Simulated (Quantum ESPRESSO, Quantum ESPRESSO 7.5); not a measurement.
## 1T-SnI2, 2 layers, AA stacking, stepped through the field along the normal

Aim: how the results for 1T-SnI2, 2 layers, AA stacking change with the field along the normal.

Main program and level: Quantum ESPRESSO 7.5; plane-wave DFT, PBE, GBRV ultrasoft pseudopotentials (geometry by pw.x at PBE-D3(BJ), GBRV ultrasoft).

### Step 1. The structure

The cell holds 6 atoms: 4 I and 2 Sn. Its edges and angles: a = 4.590 Å, b = 4.590 Å, c = 23.778 Å, α = 90.0°, β = 90.0°, γ = 120.0°. It derives from SnI2. Vacuum lies along c.

Set-up: Cell and atoms are relaxed without a field with a D3(BJ) correction and then held. Sawtooth field with dipole correction, 17 Å of vacuum in the starting cell, Fermi-Dirac smearing of 0.002 Ry; bands along a path at each field.

Members -0.05, 0.1, -0.1, 0.2, -0.2, 0.3 and -0.3 took the same steps and show in the table alone.

This sheet is a model structure: its symmetry is held, and its stability is not tested here.

### Step 2. Variable-cell relaxation of the reference

What the set-up leaves free in this member is relaxed.

ref.relax.in reads:

```
&control
  prefix = 'ref.relax'
  outdir = './out'
  pseudo_dir = './pseudo'
  nstep = 80
  forc_conv_thr = 0.0004
  calculation = 'vc-relax'
  etot_conv_thr = 1e-06
/
&system
  ibrav = 0
  nat = 6
  ntyp = 2
  ecutwfc = 50
  ecutrho = 250
  vdw_corr = 'grimme-d3'
  dftd3_version = 4
  occupations = 'smearing'
  smearing = 'fd'
  degauss = 0.004
/
&electrons
  conv_thr = 1e-09
  mixing_beta = 0.4
  electron_maxstep = 120
  mixing_mode = 'plain'
/
&ions
/
&cell
  cell_dofree = '2Dxy'
  press_conv_thr = 0.3
/
ATOMIC_SPECIES
  I   126.9045  i_pbe_v1.uspp.F.UPF
  Sn  118.7100  sn_pbe_v1.4.uspp.F.UPF
CELL_PARAMETERS angstrom
  4.59000000000000 0.00000000000000 0.00000000000000
  -2.29500000000000 3.97505660337057 0.00000000000000
  0.00000000000000 0.00000000000000 23.77770876399966
ATOMIC_POSITIONS crystal
  I   0.666666666700 0.333333333300 0.357477673075
  Sn  0.000000000000 0.000000000000 0.395093879071
  I   0.333333333300 0.666666666700 0.432710085068
  I   0.666666666700 0.333333333300 0.567289914932
  Sn  0.000000000000 0.000000000000 0.604906120929
  I   0.333333333300 0.666666666700 0.642522326925
K_POINTS automatic
  6 6 1 0 0 0
```

Launch:

```console
OMP_NUM_THREADS=1 mpirun -n 4 pw.x -nk 2 -in ref.relax.in > ref.relax.out
```

Log:

```text
Program PWSCF v.7.5 starts
[citation notice left out]

     Parallel version (MPI & OpenMP), running on       4 processor cores
     Number of MPI processes:                 4
     Threads/MPI process:                     1

     MPI processes distributed on     1 nodes
[...]
Current dimensions of program PWSCF are:
     Max number of different atomic species (ntypx) = 10
     Max number of k-points (npk) =  40000
     Max angular momentum in pseudopotentials (lmaxx) =  4
     Message from routine setup:
     using ibrav=0 with symmetry is DISCOURAGED, use correct ibrav instead

     K-points division:     npool     =       2
     R & G space division:  proc/nbgrp/npool/nimage =       2
     Subspace diagonalization in iterative solution of the eigenvalue problem:
     a serial algorithm will be used

     Parallelization info
     --------------------
     sticks:   dense  smooth     PW     G-vecs:    dense   smooth      PW
     Min         642     519    150                97580    69987   10694
     Max         643     520    151                97611    69998   10703
     Sum        1285    1039    301               195191   139985   21397

     Using Slab Decomposition

     bravais-lattice index     =            0
     lattice parameter (alat)  =       8.6738  a.u.
     unit-cell volume          =    2927.6733 (a.u.)^3
     number of atoms/cell      =            6
     number of atomic types    =            2
     number of electrons       =        56.00
     number of Kohn-Sham states=           34
     kinetic-energy cutoff     =      50.0000  Ry
     charge density cutoff     =     250.0000  Ry
     scf convergence threshold =      1.0E-09
     mixing beta               =       0.4000
     number of iterations used =            8  plain     mixing
     energy convergence thresh.=      1.0E-06
     force convergence thresh. =      4.0E-04
     press convergence thresh. =      3.0E-01
     Exchange-correlation=  SLA  PW   PBX  PBC
                           (   1   4   3   4   0   0   0)
     nstep                     =           80

     celldm(1)=   8.673843  celldm(2)=   0.000000  celldm(3)=   0.000000
     celldm(4)=   0.000000  celldm(5)=   0.000000  celldm(6)=   0.000000

     crystal axes: (cart. coord. in units of alat)
               a(1) = (   1.000000   0.000000   0.000000 )
               a(2) = (  -0.500000   0.866025   0.000000 )
               a(3) = (   0.000000   0.000000   5.180329 )

     reciprocal axes: (cart. coord. in units 2 pi/alat)
               b(1) = (  1.000000  0.577350 -0.000000 )
               b(2) = (  0.000000  1.154701  0.000000 )
               b(3) = (  0.000000 -0.000000  0.193038 )

     PseudoPot. # 1 for I  read from file:
     ./pseudo/i_pbe_v1.uspp.F.UPF
     Pseudo is Ultrasoft + core correction, Zval =  7.0
     Generated by new atomic code, or converted to UPF format
     Using radial grid of  893 points,  6 beta functions with:
                l(1) =   0
                l(2) =   0
                l(3) =   1
                l(4) =   1
                l(5) =   2
                l(6) =   2
     Q(r) pseudized with  8 coefficients,  rinner =    1.500   1.500   1.500
                                                       1.500   1.500

     PseudoPot. # 2 for Sn read from file:
     ./pseudo/sn_pbe_v1.4.uspp.F.UPF
     Pseudo is Ultrasoft + core correction, Zval = 14.0
     Generated by new atomic code, or converted to UPF format
     Using radial grid of  891 points,  6 beta functions with:
                l(1) =   0
                l(2) =   0
                l(3) =   1
                l(4) =   1
                l(5) =   2
                l(6) =   2
     Q(r) pseudized with  8 coefficients,  rinner =    1.350   1.350   1.350
                                                       1.350   1.350

     atomic species   valence    mass     pseudopotential
     I                 7.00   126.90450     I ( 1.00)
     Sn               14.00   118.71000     Sn( 1.00)

     12 Sym. Ops., with inversion, found

   Cartesian axes

     site n.     atom                  positions (alat units)
         1        I      tau(   1) = (   0.5000000   0.2886751   1.8518519  )
         2        Sn     tau(   2) = (   0.0000000   0.0000000   2.0467162  )
         3        I      tau(   3) = (  -0.0000000   0.5773503   2.2415805  )
         4        I      tau(   4) = (   0.5000000   0.2886751   2.9387482  )
         5        Sn     tau(   5) = (   0.0000000   0.0000000   3.1336125  )
         6        I      tau(   6) = (  -0.0000000   0.5773503   3.3284769  )

     --------------------------------------------
     DFT-D3 Dispersion Correction (3-body terms):
     --------------------------------------------
       Reference C6 values for interpolation:

         atom   Coordination number   C6
         Sn         0.000          1255.14
         Sn         0.951          1084.09
         Sn         1.950          1010.83
         Sn         2.926           818.29
         Sn         3.912           672.20
         I          0.000           703.93
         I          0.997           717.00

       Values used:

         atom   Coordination number  R0_AB[au]  C6      C8
         I          5.609            3.532    717.00  65856.01
         Sn         5.997            3.957    672.20  84369.06
         I          5.877            3.532    717.00  65856.01
         I          5.877            3.532    717.00  65856.01
         Sn         5.997            3.957    672.20  84369.06
         I          5.609            3.532    717.00  65856.01

         Molecular C6 ( Ry / a.u.^6 ) =     25254.74

     number of k points=     7  Fermi-Dirac smearing, width (Ry)=  0.0040
                       cart. coord. in units 2pi/alat
        k(    1) = (   0.0000000   0.0000000   0.0000000), wk =   0.0555556
        k(    2) = (   0.0000000   0.1924501   0.0000000), wk =   0.3333333
        k(    3) = (   0.0000000   0.3849002   0.0000000), wk =   0.3333333
        k(    4) = (   0.0000000  -0.5773503   0.0000000), wk =   0.1666667
        k(    5) = (   0.1666667   0.2886751   0.0000000), wk =   0.3333333
        k(    6) = (   0.1666667   0.4811252   0.0000000), wk =   0.6666667
        k(    7) = (   0.3333333   0.5773503   0.0000000), wk =   0.1111111

     Dense  grid:   195191 G-vectors     FFT dimensions: (  45,  45, 240)

     Smooth grid:   139985 G-vectors     FFT dimensions: (  40,  40, 216)

     Estimated max dynamical RAM per process >     252.25 MB

     Estimated total dynamical RAM >     961.33 MB

     Check: negative core charge=   -0.000002

[...]
!    total energy              =    -581.23606886 Ry
     estimated scf accuracy    <          9.1E-10 Ry
     smearing contrib. (-TS)   =      -0.00000274 Ry
     internal energy E=F+TS    =    -581.23606611 Ry

     The total energy is F=E-TS. E is the sum of the following terms:
     one-electron contribution =   -1713.96085736 Ry
     hartree contribution      =     874.95960802 Ry
     xc contribution           =    -280.04842401 Ry
     ewald contribution        =     537.93598264 Ry
     DFT-D3 Dispersion         =      -0.12237540 Ry

     convergence has been achieved in   9 iterations

     negative rho (up, down):  5.357E-04 0.000E+00

     Forces acting on atoms (cartesian axes, Ry/au):

     atom    1 type  1   force =    -0.00000000   -0.00000000   -0.07854256
     atom    2 type  2   force =    -0.00000000    0.00000000    0.00085267
     atom    3 type  1   force =     0.00000000    0.00000000    0.07244446
     atom    4 type  1   force =    -0.00000000   -0.00000000   -0.07244446
     atom    5 type  2   force =     0.00000000   -0.00000000   -0.00085267
     atom    6 type  1   force =    -0.00000000   -0.00000000    0.07854256

     Total force =     0.151115     Total SCF correction =     0.000067

     Computing stress (Cartesian axis) and pressure

     negative rho (up, down):  5.357E-04 0.000E+00
          total   stress  (Ry/bohr**3)                   (kbar)     P=       40.78
   0.00032113  -0.00000000   0.00000000           47.24       -0.00        0.00
  -0.00000000   0.00032113   0.00000000           -0.00       47.24        0.00
  -0.00000000  -0.00000000   0.00018933           -0.00       -0.00       27.85

     Energy error            =      1.4E-01 Ry
     Gradient error          =      7.9E-02 Ry/Bohr
     Cell gradient error     =      4.7E+01 kbar

     number of scf cycles    =   3
     number of bfgs steps    =   2

     enthalpy           old  =    -581.0969448799 Ry
     enthalpy           new  =    -581.2360688554 Ry

     CASE: enthalpy          _new < enthalpy          _old

     new trust radius        =       0.4008638333 bohr
     new conv_thr            =       0.0000000010 Ry

     new unit-cell volume =   3441.37675 a.u.^3 (   509.95942 Ang^3 )
     density =      2.42601 g/cm^3

CELL_PARAMETERS (angstrom)
   4.976425329  -0.000000000   0.000000000
  -2.488212664   4.309710755   0.000000000
   0.000000000   0.000000000  23.777708764

ATOMIC_POSITIONS (crystal)
I                0.6666666667        0.3333333333        0.3423946250
Sn              -0.0000000000        0.0000000000        0.3953050440
I                0.3333333333        0.6666666667        0.4472483759
I                0.6666666667        0.3333333333        0.5527516241
Sn               0.0000000000       -0.0000000000        0.6046949560
I                0.3333333333        0.6666666667        0.6576053750

[...]
NEW-OLD atomic charge density approx. for the potential
     New effective cutoffs (rho, wfc):  249.68   49.83

     negative rho (up, down):  5.747E-04 0.000E+00

     total cpu time spent up to now is      103.5 secs

     per-process dynamical memory:   113.8 Mb

[...]
!    total energy              =    -581.34243806 Ry
[...]
Total force =     0.059573     Total SCF correction =     0.000025
[...]
number of bfgs steps    =   3
[...]
new trust radius        =       0.1769126538 bohr
[...]
!    total energy              =    -581.35892548 Ry
[...]
Total force =     0.028233     Total SCF correction =     0.000050
[...]
number of bfgs steps    =   4
[...]
new trust radius        =       0.0851125103 bohr
[...]
!    total energy              =    -581.36133276 Ry
[...]
Total force =     0.018022     Total SCF correction =     0.000025
[...]
number of bfgs steps    =   5
[...]
new trust radius        =       0.0416672138 bohr
[...]
!    total energy              =    -581.36203457 Ry
[...]
Total force =     0.015624     Total SCF correction =     0.000011
[...]
number of bfgs steps    =   6
[...]
new trust radius        =       0.0458339352 bohr
[...]
!    total energy              =    -581.36294195 Ry
[...]
Total force =     0.014407     Total SCF correction =     0.000016
[...]
number of bfgs steps    =   7
[...]
new trust radius        =       0.0687509028 bohr
[...]
!    total energy              =    -581.36447343 Ry
[...]
Total force =     0.013959     Total SCF correction =     0.000052
[...]
number of bfgs steps    =   8
[...]
new trust radius        =       0.1031263542 bohr
[...]
!    total energy              =    -581.36690291 Ry
[...]
Total force =     0.015091     Total SCF correction =     0.000015
[...]
number of bfgs steps    =   9
[...]
new trust radius        =       0.1546895313 bohr
[...]
!    total energy              =    -581.42619189 Ry
[...]
Total force =     0.032951     Total SCF correction =     0.000083
[...]
number of bfgs steps    =  20
[...]
new trust radius        =       0.1290749845 bohr
[...]
!    total energy              =    -581.42825181 Ry
[...]
Total force =     0.035662     Total SCF correction =     0.000022
[...]
number of bfgs steps    =  21
[...]
new trust radius        =       0.1419824830 bohr
[...]
Self-consistent Calculation

     iteration #  1     ecut=    50.00 Ry     beta= 0.40
     Davidson diagonalization with overlap
     ethr =  1.00E-06,  avg # of iterations = 14.3

     negative rho (up, down):  1.012E-04 0.000E+00

     total cpu time spent up to now is      807.5 secs

     total energy              =    -581.40817357 Ry
     estimated scf accuracy    <       0.04466564 Ry

[...]
iteration # 12     ecut=    50.00 Ry     beta= 0.40
[...]
negative rho (up, down):  1.395E-04 0.000E+00

[...]
End of self-consistent calculation

          k = 0.0000 0.0000 0.0000 ( 17501 PWs)   bands (ev):

   -20.7853 -20.7853 -20.7853 -20.7853 -20.7772 -20.7772 -20.7752 -20.7752
   -20.7751 -20.7751 -12.3361 -12.1506 -11.9389 -11.5765  -6.0454  -5.7948
    -2.1522  -1.3279  -1.1507  -1.1507  -1.0520  -1.0520  -0.9848  -0.9848
    -0.6837  -0.6837  -0.4922   0.3495   2.2294   2.5381   3.0008   3.0008
     3.1649   3.1649

          k = 0.0000 0.1998 0.0000 ( 17481 PWs)   bands (ev):

   -20.7862 -20.7861 -20.7830 -20.7829 -20.7768 -20.7767 -20.7758 -20.7757
   -20.7754 -20.7754 -12.2146 -12.0463 -11.8587 -11.5274  -6.0264  -5.8769
    -2.3960  -1.9778  -1.9043  -1.6669  -1.5016  -1.5008  -1.3293  -1.0214
    -0.8083  -0.6736   0.0119   0.2743   2.6244   2.9254   3.1622   3.1944
     3.3860   3.4333

          k = 0.0000 0.3995 0.0000 ( 17481 PWs)   bands (ev):

   -20.7889 -20.7887 -20.7795 -20.7793 -20.7789 -20.7787 -20.7756 -20.7754
   -20.7729 -20.7728 -11.9214 -11.8123 -11.6922 -11.4536  -6.1445  -6.0721
    -3.2911  -2.8655  -2.6012  -2.0773  -1.9461  -1.7340  -1.6012  -1.2133
    -1.0919  -0.7767  -0.4983  -0.0312   2.7017   3.0466   3.3713   3.5143
     3.6703   3.9851

          k =-0.0000-0.5993 0.0000 ( 17482 PWs)   bands (ev):

   -20.7905 -20.7904 -20.7805 -20.7804 -20.7776 -20.7775 -20.7748 -
[key lines of the parts left out:]
total energy              =    -581.43072438 Ry
the Fermi energy is     1.3393 ev
convergence has been achieved in  13 iterations
```

Run time: 18 min. Hardware: 4 MPI ranks of Arm Neoverse V2, shared host; peak memory 1.1 GiB.

The steps of the relaxation (22 of 30):

```
step  energy less that of the first step (eV)  largest force (eV/Å)  volume (Å³)
   1                                   0.0000                4.1022       433.84
   2                                  -2.5056                3.0120       453.53
   4                                  -5.8457                0.8865       509.96
   5                                  -6.0700                0.4819       525.45
   7                                  -6.1123                0.2687       532.44
   8                                  -6.1247                0.2260       532.17
   9                                  -6.1455                0.1755       530.50
  11                                  -6.2285                0.2473       519.72
  12                                  -6.2994                0.3839       507.50
  13                                  -6.3915                0.6204       486.71
  15                                  -6.5693                1.0916       437.85
  16                                  -6.6939                0.9591       423.69
  18                                  -6.8437                0.3378       401.91
  19                                  -6.8856                0.2569       400.85
  20                                  -6.9356                0.3761       400.19
  22                                  -7.0133                0.5951       401.86
  23                                  -7.0469                0.5473       402.65
  24                                  -7.0978                0.3669       403.31
  26                                  -7.1340                0.0246       402.32
  27                                  -7.1342                0.0030       401.70
  29                                  -7.1343                0.0012       401.97
  30                                  -7.0815                0.0014       401.97
```

```csv
cell as run,before,after,change
a (Å),4.590,4.418,-3.7 %
b (Å),4.590,4.418,-3.7 %
```

The atoms that moved most (Å, along periodic axes as changes of fractional coordinates times the final cell, across vacuum about the mean position):

```csv
atom,dx,dy,dz,length
I6,0.000,0.000,2.063,2.063
I1,0.000,0.000,-2.063,2.063
Sn2,0.000,0.000,-1.052,1.052
Sn5,0.000,0.000,1.052,1.052
I4,0.000,0.000,0.044,0.044
I3,0.000,0.000,-0.044,0.044
```

The relaxed structure:

```cif
data_structure
_symmetry_space_group_name_H-M 'P 1'
_symmetry_Int_Tables_number 1
_cell_length_a 4.4182
_cell_length_b 4.4182
_cell_length_c 23.7777
_cell_angle_alpha 90.000
_cell_angle_beta 90.000
_cell_angle_gamma 120.000
_cell_volume 401.97
loop_
_atom_site_label
_atom_site_type_symbol
_atom_site_fract_x
_atom_site_fract_y
_atom_site_fract_z
_atom_site_occupancy
I1 I 0.66667 0.33333 0.27073 1
Sn2 Sn 0.00000 0.00000 0.35084 1
I3 I 0.33333 0.66667 0.43084 1
I4 I 0.66667 0.33333 0.56916 1
Sn5 Sn 0.00000 0.00000 0.64916 1
I6 I 0.33333 0.66667 0.72927 1
```

 The last row is no step: it is a fresh SCF in the final cell with a new plane-wave basis, +53 meV from the row before, a sign that the cell is biased by the basis (Pulay stress).

Numbers from this step:

```
free energy  : -7910.8026 eV
Fermi energy : 1.266 eV
```

(Continued in part 2 of 4.)

[Logs are printed without paths, hosts, clocks, repeated set-up lines and the standing remarks that a program may print on its own settings, such as how far it seeks lower states.]

[Hosts, paths, dates, database ids (printed as entryN), source tags and the programs' standing remarks are cut or masked in the printed files.]

[Maps of the electrostatic potential energy from the unnamed code leave out the sawtooth potential of an applied field or a dipole correction, so their vacuum need not be flat; planar profiles and work functions include it.]
